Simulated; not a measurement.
# Simulated STM of Fe monolayer on Cr(110), started antiferromagnetic

Aim: Tersoff-Hamann images and vacuum spectra of Fe monolayer on Cr(110), started antiferromagnetic.

Calculated with an electronic-structure code; plane-wave DFT, PBE, built-in PAW, in the first sound run; inputs show where later runs differ.

In doubt: warnings of the run leave room for a lower electronic state, so energies may not be the lowest and differences between runs may mislead.

## (1) The structure

The cell holds 10 atoms: 8 Cr and 2 Fe. Its edges and angles: a = 4.073 Å, b = 2.880 Å, c = 25.084 Å, α = 90.0°, β = 90.0°, γ = 90.0°. Vacuum lies along c.

Coordinates:

```cif
data_structure
_symmetry_space_group_name_H-M 'P 1'
_symmetry_Int_Tables_number 1
_cell_length_a 4.0729
_cell_length_b 2.8800
_cell_length_c 25.0843
_cell_angle_alpha 90.000
_cell_angle_beta 90.000
_cell_angle_gamma 90.000
_cell_volume 294.24
loop_
_atom_site_label
_atom_site_type_symbol
_atom_site_fract_x
_atom_site_fract_y
_atom_site_fract_z
_atom_site_occupancy
Cr1 Cr 0.00000 0.00000 0.33886 1
Cr2 Cr 0.50000 0.50000 0.33886 1
Cr3 Cr 0.00000 0.50000 0.42004 1
Cr4 Cr 0.50000 0.00000 0.42004 1
Cr5 Cr 0.00000 0.00000 0.50123 1
Cr6 Cr 0.50000 0.50000 0.50123 1
Cr7 Cr 0.00000 0.50000 0.58241 1
Cr8 Cr 0.50000 0.00000 0.58241 1
Fe9 Fe 0.00000 0.00000 0.66114 1
Fe10 Fe 0.50000 0.50000 0.66114 1
```

## (2) Relaxing the slab

The structure is relaxed first, because levels and dipoles at a surface follow the positions of the outer atoms.

Input file input.yaml:

```yaml
crystal:
  lattice:
    - [4.0729350596, 0.0, 0.0]
    - [0.0, 2.88, 0.0]
    - [0.0, 0.0, 25.084336568]
  atoms:
    - { symbol: Cr, position: [0.0, 0.0, 0.338856879] }
    - { symbol: Cr, position: [0.5, 0.5, 0.338856879] }
    - { symbol: Cr, position: [0.0, 0.5, 0.4200417062] }
    - { symbol: Cr, position: [0.5, 0.0, 0.4200417062] }
    - { symbol: Cr, position: [0.0, 0.0, 0.5012265334] }
    - { symbol: Cr, position: [0.5, 0.5, 0.5012265334] }
    - { symbol: Cr, position: [0.0, 0.5, 0.5824113606] }
    - { symbol: Cr, position: [0.5, 0.0, 0.5824113606] }
    - { symbol: Fe, position: [0.0, 0.0, 0.661143121], spin: 3.0 }
    - { symbol: Fe, position: [0.5, 0.5, 0.661143121], spin: -3.0 }
magnetization:
  spin_polarized: true
kpoints:
  mp_grid: { grid: [7, 10, 1] }
hamiltonian:
  xc: pbe
scf:
  occupations: { method: fermi_dirac, width: 0.1 }
  convergence: { dr2_threshold: 1.0e-08 }
efield:
  axis: 3
  dipole_correction: true
  ramp_position: 0.97
  ramp_width: 0.06
relax:
  f_tol: 0.015
  max_steps: 90
  constraints: [{ sites: [0, 1, 2, 3] }]
output:
  write_potential: true
  write_density: true
  volumetric_format: npy
```

Started as:

```bash
$ dft run input.yaml --threads 8 --pin off --max-ram 12288MiB --backend cpu --events-out ev --progress --plain --runs-dir out
```

Numbers of over 12 decimals in the logs are rounded to 6 here.

What it wrote:

```text
Engine: dft, aarch64-unknown-linux-gnu
Pseudopotentials: kind: paw
Pseudopotential: Cr, paw, valence charge 14, recommended cutoff 420 eV (normal), Cr.paw
Pseudopotential: Fe, paw, valence charge 16, recommended cutoff 420 eV (normal), Fe.paw
Functional definition: PBE
  parameter kappa = 0.804
  parameter beta = 0.066725
  exchange = pbe_x(kappa = kappa, mu = beta*pi^2/3)
  correlation = pbe_c(beta = beta)
Crystal: 10 atoms, lattice volume = 294.241 Å³
Basis set: ecut = 420 eV, 5775 PW (Γ), exchange–correlation on 60×40×360 points (8 copies of the dense FFT grid, shifted against one another)
Bands: 90, of which v1, the nominal top of the filled ones, is band 72 counted from 1 (71 counted from 0)
Symmetry: 4 space group operations
k-points: 24 of 70
Non-local potential: Cr, projectors of the file, l = 0: 3, l = 1: 2, l = 2: 3, l = 3: 1
Non-local potential: Fe, projectors of the file, l = 0: 3, l = 1: 2, l = 2: 3, l = 3: 1
PAW form: soft (Blöchl's): semilocal exchange-correlation on the pseudo side does not see the compensation charge
PAW one-centre angular grid: Cr, 590 points (default); XC on 64 Gauss nodes
PAW one-centre angular grid: Fe, 590 points (default); XC on 64 Gauss nodes
Initial density: superposition of atomic densities (neutral atoms: chi_scale 0, normalization atom)
Starting moments: Σ|m| = 6 μB on 2 of 10 sites
Initial wavefunctions: pseudopotential atomic-orbital guess
Functional: x = pbe(κ = 0.804, μ = 0.219515), c = pbe(β = 0.066725)
SCF iter   1: F=—  HF=-35995.496999 eV  |F-HF|=—  |Δ(HF+E_count)|=         —  Δρ=6.80e-2 (↑6.80e-2 ↓6.80e-2)  dr2=6.14e1  dr2_m=1.03e-1  M=-0.000 μB ∫|m|=5.816 μB  β_m=0.30  ethr=3.10e-3  p=-0.000 e·Å  D=-1.28e-6 V/Å  ΔV_dip=0.00 eV  dr2_dipole=3.87e0  V_vac-E_F(+/−)=6.78/6.78 eV  ⟨swp⟩=8.2  Hψ=19479  notcnv=0
Mixer restart at iter 1: flushing history
efield: sawtooth ramp at fractional position 0.9700 (set: `efield.ramp_position`, or a place that a band, a saddle search or an elastic batch's reference lends), width 0.0600; the density the first Hamiltonian is built on has a dipole p = -0.000 e·Å; the dipole correction subtracts the counter field D = -1.28e-6 V/Å, which shifts the + side's vacuum level by +0.00 eV against the − side's; the planar-averaged density in the ramp window peaks in size at 1.8e-5 e/Å³
preconditioner: auto → LDOS  [metal: Δε(μ)=0.007 eV  Ē_g=4.254 eV  σ=0.100 eV  W_gap=0.02  n_scr=66 (ndim 8)  ℏωp=17.3 eV  f_vac=0.531  D(μ)=12.44/eV (n_scr^D=106)]
spin=Collinear: LDOS preconditioning applied to the charge; magnetization (m = ρ↑ − ρ↓) channel mixes plain (no charge-response kernel on spin).
SCF iter   2: F=—  HF=-35978.477138 eV  |F-HF|=—  |Δ(HF+E_count)|=    1.70e1  Δρ=1.99e-2 (↑1.99e-2 ↓1.99e-2)  dr2=6.43e0  dr2_m=6.10e-2  M=-0.001 μB ∫|m|=5.830 μB  β_m=0.35  ethr=3.10e-3  p=0.020 e·Å  D=1.24e-2 V/Å  ΔV_dip=-0.31 eV  dr2_dipole=6.80e-1  V_vac-E_F(+/−)=5.93/6.24 eV  ⟨swp⟩=3.4  Hψ=11410  notcnv=0
density mixer auto → msr1: a metal under ldos (density of states about μ 2.96 of a free-electron gas's, 66 screened modes)
SCF iter   3: F=—  HF=-35977.655709 eV  |F-HF|=—  |Δ(HF+E_count)|=   8.21e-1  Δρ=9.33e-3 (↑9.32e-3 ↓9.33e-3)  dr2=4.76e-1  dr2_m=5.41e-2  M=-0.001 μB ∫|m|=5.799 μB  β_m=0.53  ethr=3.10e-3  p=0.031 e·Å  D=1.91e-2 V/Å  ΔV_dip=-0.48 eV  dr2_dipole=2.13e-2  V_vac-E_F(+/−)=5.27/5.75 eV  ⟨swp⟩=2.4  Hψ=7539  notcnv=0
SCF iter   4: F=—  HF=-35977.980930 eV  |F-HF|=—  |Δ(HF+E_count)|=   3.25e-1  Δρ=4.71e-3 (↑4.71e-3 ↓4.71e-3)  dr2=9.74e-2  dr2_m=4.15e-2  M=-0.000 μB ∫|m|=5.733 μB  β_m=0.77  ethr=3.30e-4  p=0.025 e·Å  D=1.53e-2 V/Å  ΔV_dip=-0.38 eV  dr2_dipole=2.34e-2  V_vac-E_F(+/−)=4.88/5.26 eV  ⟨swp⟩=5.2  Hψ=10401  notcnv=0
SCF iter   5: F=—  HF=-35978.163994 eV  |F-HF|=—  |Δ(HF+E_count)|=         —  Δρ=1.02e-2 (↑1.02e-2 ↓1.02e-2)  dr2=1.39e-1  dr2_m=2.66e-1  M=-0.000 μB ∫|m|=6.045 μB  β_m=0.77  ethr=6.76e-5  p=0.027 e·Å  D=1.68e-2 V/Å  ΔV_dip=-0.42 eV  dr2_dipole=6.39e-2  V_vac-E_F(+/−)=4.68/5.10 eV  ⟨swp⟩=2.5  Hψ=8904  notcnv=0
SCF iter   6: F=—  HF=-35978.180378 eV  |F-HF|=—  |Δ(HF+E_count)|=   1.64e-2  Δρ=8.27e-3 (↑8.27e-3 ↓8.27e-3)  dr2=6.38e-2  dr2_m=1.71e-1  M=0.000 μB ∫|m|=6.853 μB  β_m=0.88  ethr=6.76e-5  p=0.018 e·Å  D=1.14e-2 V/Å  ΔV_dip=-0.28 eV  dr2_dipole=2.32e-3  V_vac-E_F(+/−)=4.60/4.88 eV  ⟨swp⟩=3.2  Hψ=7126  notcnv=0
SCF iter   7: F=—  HF=-35978.222439 eV  |F-HF|=—  |Δ(HF+E_count)|=   4.21e-2  Δρ=9.42e-3 (↑9.42e-3 ↓9.40e-3)  dr2=2.39e-2  dr2_m=2.35e-1  M=0.000 μB ∫|m|=8.082 μB  β_m=0.94  ethr=4.43e-5  p=0.011 e·Å  D=6.78e-3 V/Å  ΔV_dip=-0.17 eV  dr2_dipole=2.07e-4  V_vac-E_F(+/−)=4.67/4.84 eV  ⟨swp⟩=3.1  Hψ=9677  notcnv=0
SCF iter   8: F=—  HF=-35978.253790 eV  |F-HF|=—  |Δ(HF+E_count)|=   3.14e-2  Δρ=9.91e-3 (↑9.90e-3 ↓9.91e-3)  dr2=1.54e-2  dr2_m=2.62e-1  M=0.000 μB ∫|m|=8.888 μB  β_m=0.67  ethr=1.66e-5  p=0.012 e·Å  D=7.45e-3 V/Å  ΔV_dip=-0.19 eV  dr2_dipole=4.20e-3  V_vac-E_F(+/−)=4.68/4.86 eV  ⟨swp⟩=3.3  Hψ=10070  notcnv=0
SCF iter   9: F=—  HF=-35978.300696 eV  |F-HF|=—  |Δ(HF+E_count)|=   4.69e-2  Δρ=1.04e-2 (↑1.04e-2 ↓1.04e-2)  dr2=1.49e-2  dr2_m=2.88e-1  M=0.000 μB ∫|m|=9.894 μB  β_m=0.11  ethr=1.07e-5  p=0.015 e·Å  D=9.27e-3 V/Å  ΔV_dip=-0.23 eV  dr2_dipole=4.72e-4  V_vac-E_F(+/−)=4.67/4.90 eV  ⟨swp⟩=3.3  Hψ=10543  notcnv=0
SCF iter  10: F=—  HF=-35978.275281 eV  |F-HF|=—  |Δ(HF+E_count)|=   2.54e-2  Δρ=1.03e-2 (↑1.03e-2 ↓1.03e-2)  dr2=6.49e-3  dr2_m=2.85e-1  M=0.000 μB ∫|m|=9.378 μB  β_m=0.53  ethr=1.03e-5  p=0.016 e·Å  D=9.82e-3 V/Å  ΔV_dip=-0.25 eV  dr2_dipole=2.43e-4  V_vac-E_F(+/−)=4.67/4.91 eV  ⟨swp⟩=2.6  Hψ=8599  notcnv=0
SCF iter  11: F=—  HF=-35978.144721 eV  |F-HF|=—  |Δ(HF+E_count)|=   1.31e-1  Δρ=5.77e-3 (↑5.77e-3 ↓5.77e-3)  dr2=7.40e-3  dr2_m=8.90e-2  M=0.000 μB ∫|m|=6.342 μB  β_m=1.00  ethr=4.51e-6  p=0.012 e·Å  D=7.13e-3 V/Å  ΔV_dip=-0.18 eV  dr2_dipole=1.59e-3  V_vac-E_F(+/−)=4.70/4.88 eV  ⟨swp⟩=4.5  Hψ=12269  notcnv=0
SCF iter  12: F=—  HF=-35978.134261 eV  |F-HF|=—  |Δ(HF+E_count)|=   1.05e-2  Δρ=4.46e-3 (↑4.41e-3 ↓4.46e-3)  dr2=5.28e-2  dr2_m=4.30e-2  M=-0.000 μB ∫|m|=6.672 μB  β_m=0.79  ethr=4.51e-6  p=0.012 e·Å  D=7.67e-3 V/Å  ΔV_dip=-0.19 eV  dr2_dipole=1.10e-4  V_vac-E_F(+/−)=4.70/4.89 eV  ⟨swp⟩=3.8  Hψ=11420  notcnv=0
[...]
SCF iter   6: F=—  HF=-35978.689503 eV  |F-HF|=—  |Δ(HF+E_count)|=   2.26e-8  Δρ=4.90e-6 (↑4.49e-6 ↓4.90e-6)  dr2=6.80e-8  dr2_m=4.83e-8  M=4.248 μB ∫|m|=14.168 μB  β_m=0.80  ethr=6.72e-10  p=0.011 e·Å  D=6.95e-3 V/Å  ΔV_dip=-0.17 eV  dr2_dipole=2.23e-9  V_vac-E_F(+/−)=4.68/4.85 eV  ⟨swp⟩=2.1  Hψ=7077  notcnv=0
SCF iter   7: F=—  HF=-35978.689503 eV  |F-HF|=—  |Δ(HF+E_count)|=   5.25e-9  Δρ=3.09e-6 (↑3.09e-6 ↓2.78e-6)  dr2=2.85e-8  dr2_m=1.92e-8  M=4.248 μB ∫|m|=14.168 μB  β_m=0.89  ethr=4.73e-11  p=0.011 e·Å  D=6.95e-3 V/Å  ΔV_dip=-0.17 eV  dr2_dipole=2.46e-9  V_vac-E_F(+/−)=4.68/4.85 eV  ⟨swp⟩=3.0  Hψ=9418  notcnv=0
SCF iter   8: F=—  HF=-35978.689503 eV  |F-HF|=—  |Δ(HF+E_count)|=   3.99e-9  Δρ=1.90e-6 (↑1.90e-6 ↓1.69e-6)  dr2=6.74e-9  dr2_m=7.09e-9  M=4.248 μB ∫|m|=14.168 μB  β_m=0.94  ethr=1.98e-11  p=0.011 e·Å  D=6.95e-3 V/Å  ΔV_dip=-0.17 eV  dr2_dipole=3.67e-10  V_vac-E_F(+/−)=4.68/4.85 eV  ⟨swp⟩=2.2  Hψ=8256  notcnv=0
SCF iter   9: F=—  HF=-35978.689503 eV  |F-HF|=—  |Δ(HF+E_count)|=   3.00e-9  Δρ=2.22e-6 (↑1.46e-6 ↓2.22e-6)  dr2=1.62e-8  dr2_m=5.65e-9  M=4.248 μB ∫|m|=14.169 μB  β_m=0.82  ethr=4.68e-12  p=0.011 e·Å  D=6.95e-3 V/Å  ΔV_dip=-0.17 eV  dr2_dipole=3.63e-10  V_vac-E_F(+/−)=4.68/4.85 eV  ⟨swp⟩=3.2  Hψ=10214  notcnv=0
SCF iter  10: F=—  HF=-35978.689503 eV  |F-HF|=—  |Δ(HF+E_count)|=   1.24e-9  Δρ=6.42e-7 (↑6.42e-7 ↓5.99e-7)  dr2=2.38e-9  dr2_m=5.84e-10  M=4.248 μB ∫|m|=14.169 μB  β_m=0.74  ethr=4.68e-12  p=0.011 e·Å  D=6.95e-3 V/Å  ΔV_dip=-0.17 eV  dr2_dipole=2.98e-11  V_vac-E_F(+/−)=4.68/4.85 eV  ⟨swp⟩=2.8  Hψ=9239  notcnv=0
SCF iter  11: F=-35978.689503 eV  HF=-35978.689503 eV  |F-HF|=3.66e-9  |Δ(HF+E_count)|=  1.46e-10  Δρ=7.01e-7 (↑3.62e-7 ↓7.01e-7)  dr2=3.65e-9  dr2_m=2.96e-10  M=4.248 μB ∫|m|=14.169 μB  ethr=1.65e-12  p=0.011 e·Å  D=6.95e-3 V/Å  ΔV_dip=-0.17 eV  dr2_dipole=3.98e-10  V_vac-E_F(+/−)=4.68/4.85 eV  ⟨swp⟩=6.2  Hψ=26445  notcnv=0
the starting moments were not kept: 1 of 2 ended reversed and 1 kept their direction, counting a site from 0.1 μB. The largest reversed, site 9 (counted from 0, in the order of the report's site_moments_mub), started with -3.0 μB and closes at +2.2e0 μB in its sphere. The starting moments cancel, and the net magnetisation is 4.3e0 μB in size, over 0.1 of its absolute magnetisation of 1.4e1 μB.
SCF 11 converged in 11 iterations: F = -35978.689503 eV  dr2 = 3.65e-9
relax step  11: F+E_penalty+E_count = -35978.68950257 eV  Δ(F+E_penalty+E_count) = -1.044e-5 eV  max|allowed force component| = 1.284e-3 eV/Å  Δτ_max = 0.0016 Å  (11 SCF iters, accepted)
NSCF: frozen V_eff on 24 k-points
the band table was solved once a step of the walk had ended and its energy, with any forces and stress, was formed, with the checks that follow a solve (17994 applications of the Hamiltonian). They found nothing against the state; the energy, forces and stress were not computed again (output.eigenvalues in the input reference)
WARN: The output density's exchange-correlation potential varies sharply where the density is thin. Do not read a vacuum level from v_tot or v_xc, or from such a field of the output density. On a cell that repeats whose density bears no net charge and no dipole along the vacuum's axis use v_es (v_loc + v_h of the components); under efield.dipole_correction with no amplitude use v_es + v_field, which holds any externa [...]
an SCF from ferrimagnetic starting moments (1.95, -1.94, -2.00, 2.00, 2.00, 2.00, 0.00, 0.00, 3.00, 3.00 Bohr magnetons, atom by atom) was not made, so that it is not known whether that order lies lower: the deck asks for what bars it, or types moments that do (magnetization.spin_polarized, in the input reference, names some of the keys), or the run goes by scf.lower_state_search: light, the default, which as a rule tries one only behind a close that has lost an order of both signs, or on which an open d or half-filled 4f shell of a PAW file has lost a moment that was set nearer to Hund's than to what is left; [rest of the remark cut]
SCF converged after 11 iterations
Magnetization: 4.2480 μB (74.1240 up, 69.8760 down)
Absolute magnetization: 14.1692 μB (∫|ρ↑−ρ↓|, with the PAW one-centre terms)
Spin contamination: 2.8455 ħ² per cell (⟨S²⟩ above its minimum at these occupations)
Per-site moments (μB) at R_I (Å): [(-1.826056, 1.028838), (1.824876, 1.028838), (1.091122, 1.022860), (-1.073178, 1.019770), (-0.778978, 1.014559), (0.834934, 1.019770), (0.472362, 1.003010), (-0.730900, 0.986791), (2.258577, 1.003010), (2.245822, 0.986791)]
Free energy (F): -35978.689503 eV
Harris-Foulkes:  -35978.689503 eV  (|F-HF|=3.66e-9)
Internal energy: -35978.364265 eV  (E = F + TS)
E sigma→0 (E₀):  -35978.526884 eV
Entropy (-TS):   -0.325238 eV (-32.524 meV/atom)
Fermi energy:    4.791949 eV
Dipole field:    D = 0.006931 V/Å  (p = 0.011270 e·Å, saw-weighted, corrected)
Work function:   Φ+ = 4.6793 eV   Φ− = 4.8532 eV
Levels:          The Fermi level and band energies are counted from a zero that moves with the ramp; work functions are not
--- Per-component energies (eV) ---
  E_band       = -3645.086941
  E_kinetic    = 3439.568721
  E_local      = -256460.358141  (includes V_loc(G=0)·N_el)
  E_nonlocal   = 1076.368139
  E_hartree    = 126273.872826
  E_xc         = -1349.459128
  E_vxc        = -1723.771919  (∫ρ·V_xc dr)
  E_paw        = -12299.237909  (= ΣΔE_a)
  E_vpaw       = -2524.545523  (= ΣTr[D̂ρ^β])
  E_aug_tail   = 0.004491  (compensation charges beyond the density's cutoff)
  E_efield     = 0.000039  (sawtooth field / dipole correction)
  E_vefield    = -0.093191  (∫n·V_field dr)
  E_ewald      = 103340.876698
  E_smearing   = -0.325238  (= −TS)
  E_closure    = 0.000000  (closes the sum)
  Σ components = -35978.689503   (vs F -35978.689503, Δ=0.00e0)
--- Forces (eV/Å), atoms counted from 1 ---
  atom   1  Cr     0.00000000     0.00000000     0.30181546
  atom   2  Cr     0.00000000     0.00000000     0.27300693
  atom   3  Cr     0.00000000     0.00000000    -0.29235680
  atom   4  Cr     0.00000000     0.00000000    -0.28229495
  atom   5  Cr     0.00000000     0.00000000    -0.00077536
  atom   6  Cr     0.00000000     0.00000000     0.00034337
  atom   7  Cr     0.00000000     0.00000000    -0.00030804
  atom   8  Cr     0.00000000     0.00000000     0.00128430
  atom   9  Fe     0.00000000     0.00000000    -0.00026036
  atom  10  Fe     0.00000000     0.00000000    -0.00044359
  max |Σ_I F_I| component: 1.10e-5 eV/Å
--- Band table (eV; the first three rows and the last of 48) ---
  k-point 0 ↑: bands = [... 68 lower, 3.9718, 4.1145, 4.1820, 4.8176, 4.8872, 4.8918, 4.9460, 5.4670, ... 14 higher]
  k-point 1 ↑: bands = [... 68 lower, 3.8801, 4.0505, 4.2477, 4.3576, 4.7073, 4.8990, 5.1186, 5.2870, ... 14 higher]
  k-point 2 ↑: bands = [... 68 lower, 3.7199, 3.8204, 4.0338, 4.1024, 4.5486, 4.7084, 5.0098, 5.2943, ... 14 higher]
  k-point 23 ↓: bands = [... 68 lower, 5.4545, 5.6371, 5.6675, 5.7300, 5.7992, 5.8337, 5.8796, 5.8994, ... 14 higher]
--- Relaxed structure (11 steps of the walk, 11 accepted, 0 SCFs on fresh bases) ---
  F+E_penalty+E_count = -35978.68950257 eV   max|allowed force component| = 1.284e-3 eV/Å
  atoms:
    - { symbol: Cr, position: [0.0, 0.0, 0.338857] }
    - { symbol: Cr, position: [0.500000, 0.500000, 0.338857] }
    - { symbol: Cr, position: [0.0, 0.500000, 0.420042] }
    - { symbol: Cr, position: [0.500000, 0.0, 0.420042] }
    - { symbol: Cr, position: [0.0, 0.0, 0.500518] }
    - { symbol: Cr, position: [0.500000, 0.500000, 0.500151] }
    - { symbol: Cr, position: [0.0, 0.500000, 0.580007] }
    - { symbol: Cr, position: [0.500000, 0.0, 0.580320] }
    - { symbol: Fe, position: [0.0, 0.0, 0.658114] }
    - { symbol: Fe, position: [0.500000, 0.500000, 0.656473] }
```

Run time: 27 min. Hardware: 8 threads of Arm Neoverse N1, shared host; peak memory 3.7 GiB.

The steps of the relaxation:

```tsv
step	energy less that of the first step (eV)	largest force component (eV/Å)
1	0.0000	0.5351
2	-0.0501	0.3375
3	-0.0745	0.0512
4	-0.0751	0.0127
5	-0.0808	0.2500
6	-0.4477	0.5807
7	-0.4619	0.4344
8	-0.4804	0.0441
9	-0.4806	0.0104
10	-0.4806	0.0062
11	-0.4807	0.0013
```

The run keeps the 4 symmetry operations that it works with, so distortions that break them were not tested.

The atoms that moved most (Å):

```tsv
atom	dx	dy	dz	length
Fe10	0.000	0.000	-0.117	0.117
Fe9	0.000	0.000	-0.076	0.076
Cr7	0.000	0.000	-0.060	0.060
Cr8	0.000	0.000	-0.052	0.052
Cr6	0.000	0.000	-0.027	0.027
Cr5	0.000	0.000	-0.018	0.018
```

Numbers from this step:

```yaml
energy_at_zero_smearing: -35978.5269 eV
total_moment: 4.248 μB
work_function_upper_face: 4.679 eV
work_function_lower_face: 4.853 eV
dipole_along_the_normal: 0.01127 e·Å
step_between_the_vacuum_levels: -0.1739 eV
```

Site moment by atom:

```tsv
atom	site moment (μB)
Cr1	-1.83
Cr2	1.82
Cr3	1.09
Cr4	-1.07
Cr5	-0.78
Cr6	0.83
Cr7	0.47
Cr8	-0.73
Fe9	2.26
Fe10	2.25
```

The relaxation took 11 steps and lowered the energy by 0.48 eV; the largest force on the free atoms ends at 0.0013 eV/Å.

The work function of the upper face is 4.68 eV.

[end of part 1 of 5]

[Logs are printed without paths, hosts, clocks, repeated set-up lines and the standing remarks that a program may print on its own settings, such as how far it seeks lower states.]

[Hosts, paths, dates, database ids (printed as entryN), source tags and the programs' standing remarks are cut or masked in the printed files.]
